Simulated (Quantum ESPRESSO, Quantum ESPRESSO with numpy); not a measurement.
# Carriers in Ba2SeS (invented, started as alpha-NaFeO2), part 2 of 2

Aim: where do the bands of Ba2SeS (invented, started as alpha-NaFeO2) have their extrema, how heavy are electrons and holes, and what Seebeck coefficient follows?

Quantum ESPRESSO 7.5; DFT PBE, scalar-relativistic, plane waves, SG15 norm-conserving pseudopotentials.

So far. Step 6 (Bands along a path): The path shows an indirect gap of 2.08 eV (valence top at Γ, conduction bottom at F). The least direct gap is 2.25 eV. Step 7 (Curvature at the band edges): The refined gap is 2.076 eV, within a few meV of the value on the ground-state mesh. Spin–orbit coupling is left out, and with these heavy atoms it can move the edges and change the masses.

## Step 8: Boltzmann transport at constant relaxation time (continued)

Rigid bands, constant relaxation time; rows that the mesh does not resolve are left out; y agrees with x. Transport, by row, the first 40 of 48 rows:

| T (K) | doping (cm^-3, + holes) | mu - E_VBM (eV) | S x (uV/K) | S z (uV/K) | sigma/tau x (1/(Ω m s)) | sigma/tau z (1/(Ω m s)) | kappa_e/tau x (W/(m K s)) | kappa_e/tau z (W/(m K s)) | S² sigma/tau x (W/(m K² s)) | S² sigma/tau z (W/(m K² s)) | R_H, B along z (cm³/C) | Lorenz number (1e-8 V²/K²) | conductivity mass (m_e) | minority/majority carriers | mean S with tau ~ 1/DOS (uV/K) |
| --- | --- | --- | --- | --- | --- | --- | --- | --- | --- | --- | --- | --- | --- | --- | --- |
| 300 | -1.00e21 | 2.394 | -34.9 | -35.3 | 5.53e19 | 5.72e19 | 4.01e14 | 4.08e14 | 6.76e10 | 7.12e10 | -0.00554 | 2.4 | 0.503 | 3.80e-42 | -21.3 |
| 300 | -3.00e20 | 2.222 | -66.4 | -69 | 1.86e19 | 1.81e19 | 1.26e14 | 1.25e14 | 8.19e10 | 8.63e10 | -0.0185 | 2.27 | 0.458 | 9.90e-39 | -39.7 |
| 300 | -1.00e20 | 2.138 | -124.9 | -125.4 | 6.55e18 | 6.30e18 | 3.99e13 | 3.90e13 | 1.02e11 | 9.91e10 | -0.0556 | 2.04 | 0.436 | 7.50e-37 | -91.8 |
| 300 | -3.00e19 | 2.085 | -213.7 | -213.3 | 1.99e18 | 1.92e18 | 1.11e13 | 1.09e13 | 9.09e10 | 8.72e10 | -0.184 | 1.87 | 0.43 | 1.90e-35 | -176.7 |
| 300 | -1.00e19 | 2.05 | -304.1 | -303.4 | 6.64e17 | 6.41e17 | 3.59e12 | 3.51e12 | 6.14e10 | 5.90e10 | -0.548 | 1.81 | 0.429 | 2.20e-34 | -265.3 |
| 300 | -3.00e18 | 2.017 | -406.4 | -405.6 | 1.99e17 | 1.93e17 | 1.06e12 | 1.04e12 | 3.29e10 | 3.17e10 | -1.82 | 1.79 | 0.429 | 2.70e-33 | -366.9 |
| 300 | -1.00e18 | 1.988 | -500.7 | -499.8 | 6.64e16 | 6.42e16 | 3.53e11 | 3.45e11 | 1.66e10 | 1.60e10 | -5.46 | 1.78 | 0.429 | 2.50e-32 | -460.9 |
| 300 | -1.00e17 | 1.928 | -698.9 | -698 | 6.64e15 | 6.42e15 | 3.53e10 | 3.44e10 | 3.24e9 | 3.13e9 | -54.6 | 1.78 | 0.429 | 2.50e-30 | -659 |
| 300 | 1.00e17 | 0.1664 | 807 | 815.5 | 2.81e15 | 2.57e15 | 1.99e10 | 1.88e10 | 1.83e9 | 1.71e9 | 47.4 | 2.38 | 1.03 | 2.50e-30 | 710.8 |
| 300 | 1.00e18 | 0.1068 | 608.8 | 617.2 | 2.81e16 | 2.57e16 | 1.99e11 | 1.88e11 | 1.04e10 | 9.80e9 | 4.74 | 2.38 | 1.03 | 2.50e-32 | 512.8 |
| 300 | 3.00e18 | 0.0782 | 514.7 | 523 | 8.43e16 | 7.72e16 | 5.96e11 | 5.63e11 | 2.23e10 | 2.11e10 | 1.58 | 2.38 | 1.03 | 2.80e-33 | 419 |
| 300 | 1.00e19 | 0.0464 | 412.6 | 420.8 | 2.80e17 | 2.57e17 | 1.98e12 | 1.87e12 | 4.77e10 | 4.55e10 | 0.469 | 2.38 | 1.03 | 2.40e-34 | 318.1 |
| 300 | 3.00e19 | 0.016 | 322.3 | 330.2 | 8.35e17 | 7.69e17 | 5.91e12 | 5.61e12 | 8.67e10 | 8.39e10 | 0.153 | 2.38 | 1.04 | 2.50e-35 | 231.1 |
| 300 | 1.00e20 | -0.0215 | 231 | 238.2 | 2.74e18 | 2.56e18 | 1.95e13 | 1.86e13 | 1.46e11 | 1.45e11 | 0.0437 | 2.39 | 1.05 | 1.80e-36 | 148.6 |
| 300 | 3.00e20 | -0.0652 | 160.3 | 166.6 | 8.07e18 | 7.72e18 | 5.85e13 | 5.65e13 | 2.07e11 | 2.14e11 | 0.0134 | 2.42 | 1.06 | 1.10e-37 | 89.3 |
| 300 | 1.00e21 | -0.1339 | 107 | 109.5 | 2.60e19 | 2.60e19 | 1.97e14 | 1.93e14 | 2.97e11 | 3.11e11 | 0.00367 | 2.51 | 1.08 | 2.30e-39 | 33.8 |
| 600 | -1.00e21 | 2.387 | -68.6 | -67.5 | 5.56e19 | 5.68e19 | 7.78e14 | 7.66e14 | 2.62e11 | 2.59e11 | -0.00556 | 2.3 | 0.503 | 2.50e-21 | -42.9 |
| 600 | -3.00e20 | 2.206 | -124 | -127.5 | 1.81e19 | 1.79e19 | 2.29e14 | 2.27e14 | 2.78e11 | 2.90e11 | -0.0186 | 2.11 | 0.47 | 2.70e-19 | -84.7 |
| 600 | -1.00e20 | 2.108 | -200.2 | -203 | 6.27e18 | 6.11e18 | 7.27e13 | 7.25e13 | 2.51e11 | 2.52e11 | -0.0557 | 1.95 | 0.453 | 5.50e-18 | -156.6 |
| 600 | -3.00e19 | 2.03 | -297.2 | -299.5 | 1.91e18 | 1.85e18 | 2.12e13 | 2.11e13 | 1.68e11 | 1.66e11 | -0.185 | 1.87 | 0.447 | 8.20e-17 | -252.1 |
| 600 | -1.00e19 | 1.969 | -389.9 | -392.1 | 6.38e17 | 6.20e17 | 6.99e12 | 6.98e12 | 9.70e10 | 9.53e10 | -0.555 | 1.84 | 0.446 | 8.10e-16 | -344.4 |
| 600 | -3.00e18 | 1.905 | -493 | -495.1 | 1.92e17 | 1.86e17 | 2.09e12 | 2.09e12 | 4.66e10 | 4.56e10 | -1.85 | 1.83 | 0.445 | 9.20e-15 | -447.3 |
| 600 | -1.00e18 | 1.848 | -587.5 | -589.6 | 6.39e16 | 6.21e16 | 6.95e11 | 6.94e11 | 2.21e10 | 2.16e10 | -5.55 | 1.83 | 0.445 | 8.40e-14 | -541.7 |
| 600 | -1.00e17 | 1.729 | -785.8 | -787.9 | 6.39e15 | 6.21e15 | 6.95e10 | 6.94e10 | 3.95e9 | 3.85e9 | -55.5 | 1.83 | 0.445 | 8.40e-12 | -740 |
| 600 | 1.00e17 | 0.4101 | 946.4 | 950 | 2.54e15 | 2.46e15 | 3.31e10 | 3.06e10 | 2.28e9 | 2.22e9 | 42 | 2.14 | 1.12 | 8.40e-12 | 836.8 |
| 600 | 1.00e18 | 0.291 | 748 | 751.6 | 2.54e16 | 2.46e16 | 3.31e11 | 3.06e11 | 1.42e10 | 1.39e10 | 4.2 | 2.14 | 1.12 | 8.40e-14 | 638.5 |
| 600 | 3.00e18 | 0.2342 | 653.5 | 657.1 | 7.62e16 | 7.38e16 | 9.93e11 | 9.18e11 | 3.26e10 | 3.18e10 | 1.4 | 2.14 | 1.12 | 9.30e-15 | 544 |
| 600 | 1.00e19 | 0.1716 | 550.1 | 553.6 | 2.54e17 | 2.46e17 | 3.31e12 | 3.06e12 | 7.68e10 | 7.53e10 | 0.419 | 2.14 | 1.12 | 8.40e-16 | 440.8 |
| 600 | 3.00e19 | 0.114 | 456.4 | 459.8 | 7.61e17 | 7.37e17 | 9.88e12 | 9.14e12 | 1.58e11 | 1.56e11 | 0.139 | 2.13 | 1.12 | 9.10e-17 | 347.8 |
| 600 | 1.00e20 | 0.049 | 356.1 | 359 | 2.52e18 | 2.45e18 | 3.25e13 | 3.01e13 | 3.20e11 | 3.16e11 | 0.0415 | 2.11 | 1.13 | 7.80e-18 | 249.3 |
| 600 | 3.00e20 | -0.0151 | 269.7 | 271.5 | 7.46e18 | 7.30e18 | 9.41e13 | 8.72e13 | 5.43e11 | 5.38e11 | 0.0137 | 2.07 | 1.14 | 7.50e-19 | 166.8 |
| 600 | 1.00e21 | -0.0977 | 186.2 | 185.2 | 2.39e19 | 2.36e19 | 2.82e14 | 2.61e14 | 8.29e11 | 8.11e11 | 0.0041 | 1.93 | 1.18 | 4.60e-20 | 91.2 |
| 900 | -1.00e21 | 2.375 | -98.6 | -96.3 | 5.57e19 | 5.62e19 | 1.10e15 | 1.08e15 | 5.41e11 | 5.21e11 | -0.00557 | 2.18 | 0.505 | 3.60e-14 | -64.8 |
| 900 | -3.00e20 | 2.179 | -169.3 | -171.3 | 1.76e19 | 1.76e19 | 3.25e14 | 3.17e14 | 5.05e11 | 5.15e11 | -0.0186 | 2.03 | 0.48 | 1.50e-12 | -123.9 |
| 900 | -1.00e20 | 2.061 | -252 | -254.6 | 6.04e18 | 5.96e18 | 1.06e14 | 1.04e14 | 3.84e11 | 3.87e11 | -0.0558 | 1.94 | 0.468 | 2.10e-11 | -203.4 |
| 900 | -3.00e19 | 1.955 | -351.5 | -354.1 | 1.83e18 | 1.80e18 | 3.12e13 | 3.07e13 | 2.26e11 | 2.26e11 | -0.186 | 1.89 | 0.464 | 2.70e-10 | -301.7 |
| 900 | -1.00e19 | 1.866 | -444.9 | -447.5 | 6.12e17 | 6.02e17 | 1.04e13 | 1.02e13 | 1.21e11 | 1.21e11 | -0.557 | 1.88 | 0.463 | 2.50e-9 | -394.8 |
| 900 | -3.00e18 | 1.772 | -548.2 | -550.8 | 1.84e17 | 1.81e17 | 3.10e12 | 3.06e12 | 5.53e10 | 5.48e10 | -1.86 | 1.88 | 0.462 | 2.90e-8 | -498 |
| 900 | -1.00e18 | 1.686 | -642.8 | -645.3 | 6.13e16 | 6.03e16 | 1.03e12 | 1.02e12 | 2.53e10 | 2.51e10 | -5.57 | 1.87 | 0.462 | 2.60e-7 | -592.5 |
| 900 | -1.00e17 | 1.507 | -841.1 | -843.7 | 6.13e15 | 6.03e15 | 1.04e11 | 1.02e11 | 4.34e9 | 4.29e9 | -55.7 | 1.88 | 0.462 | 2.60e-5 | -790.9 |

Mean of the diagonal. The Seebeck coefficient by p-type doping:

| p-type doping (cm^-3) | 300 K (μV/K) | 600 K (μV/K) | 900 K (μV/K) |
| --- | --- | --- | --- |
| 1.0e17 | 810 | 948 | 1010 |
| 1.0e18 | 612 | 749 | 812 |
| 3.0e18 | 517 | 655 | 718 |
| 1.0e19 | 415 | 551 | 614 |
| 3.0e19 | 325 | 458 | 520 |
| 1.0e20 | 233 | 357 | 417 |
| 3.0e20 | 162 | 270 | 325 |
| 1.0e21 | 108 | 186 | 228 |

The density of states has structure finer than the step of the table below, so its rows give means over 0.2 eV, whole bins alone (the curve runs from -1.5 to 3.56 eV). Peaks (eV: height): -1.42: 7.31, -0.90: 17.4, -0.64: 17.4.

Table of density of states by energy, zero at the valence-band maximum; means over each step:

```
energy (eV)  density of states (states/eV/cell)
       -1.4                                5.67
       -1.2                                4.69
       -1.0                                9.95
       -0.8                                8.64
       -0.6                                12.5
       -0.4                                8.61
       -0.2                                4.37
        0.0                               0.328
        0.2                                   0
        0.4                                   0
        0.6                                   0
        0.8                                   0
        1.0                                   0
        1.2                                   0
        1.4                                   0
        1.6                                   0
        1.8                                   0
        2.0                              0.0158
        2.2                               0.376
        2.4                               0.712
        2.6                               0.942
        2.8                                1.15
        3.0                                1.48
        3.2                                1.68
        3.4                                2.07
```

Settings: bands on 12×12×12 points, 1086 star functions (5 a point), sums on 81×81×81; no shift of the gap.

The thermal density-of-states mass of electrons, 1.1 mₑ, agrees with 1.1 mₑ from the curvature and the valley count.

## Step 9: Results

```
gap                                                      : 2.076 eV, indirect
valence-band maximum                                     : Γ
conduction-band minimum                                  : F
electron masses (mₑ)                                     : 0.325, 0.329, 1.31
electron valleys                                         : 3
hole masses along [100], from the top branch down (mₑ)   : 1.22, 0.292, 0.766
hole masses along [001], from the top branch down (mₑ)   : 0.817, 0.817, 0.333
Seebeck coefficient at 300 K, n-type 1e19 cm⁻³ (x, y, z) : -304, -304, -303 µV/K
Seebeck coefficient at 300 K, p-type 1e19 cm⁻³ (x, y, z) : 413, 413, 421 µV/K
```

Ba2SeS (invented, started as alpha-NaFeO2) has an indirect gap of 2.08 eV at this level, from Γ to F, with conductivity masses of 0.44 mₑ (from the curvature) for electrons and 1.0 mₑ (thermal average) for holes. The conduction valley is strongly anisotropic: its heaviest mass is 4.0 times its lightest. The valence top is 2-fold degenerate, so holes have several branches whose masses depend on direction. At 1e20 cm⁻³ and 300 K the power factor over τ is larger for holes, by a factor of 1.4; equal relaxation times are assumed, which favours heavy bands. Between 1e17 and 1e18 cm⁻³ the Seebeck coefficient of holes falls by 198 µV/K, the (k/e) ln 10 = 198 µV/K a decade of a non-degenerate gas. At 300 K and 1e18 cm⁻³ the holes give a Lorenz number of 2.38e-8 V²/K², against 1.86e-8 for one parabolic band: non-parabolic or further bands raise it, and so does an edge that the interpolation resolves poorly, so the value is rough. Semilocal functionals usually give gaps that are too small, and light masses that are too light along with them. Spin–orbit coupling is left out, which can shift and split bands of the heavier elements. The structure was built on a prototype and is not known to exist; its stability against other structures was not tested.

Wall times in the study that this comes from, which may hold more runs than are used here (Quantum ESPRESSO's pw.x, PBE, Ba2SeS, 4 atoms, cutoff 60 Ry), all on 4 MPI ranks of AMD EPYC 9R14 (Zen 4), shared host:

| run | k-mesh | dense mesh | runs | wall time |
| --- | --- | --- | --- | --- |
| SCF | 6×6×6 | – | 2 | 40 to 62 s each |
| cell relaxation | 6×6×6 | – | 1 | 6.4 min |
| states at fixed density | 12×12×12 | 12×12×12 | 1 | 6.3 min |
| bands at fixed density | – | – | 2 | 1.9 to 5.4 min each |

Each time is that of one step. Some steps read the files of earlier runs, which need not all be listed here.

[Launcher and loader lines and one remark on files are left out of these logs.]

[Logs are printed without paths, hosts, clocks, repeated set-up lines and the standing remarks that a program may print on its own settings, such as how far it seeks lower states.]

[Hosts, paths, dates, database ids (printed as entryN), source tags and the programs' standing remarks are cut or masked in the printed files.]
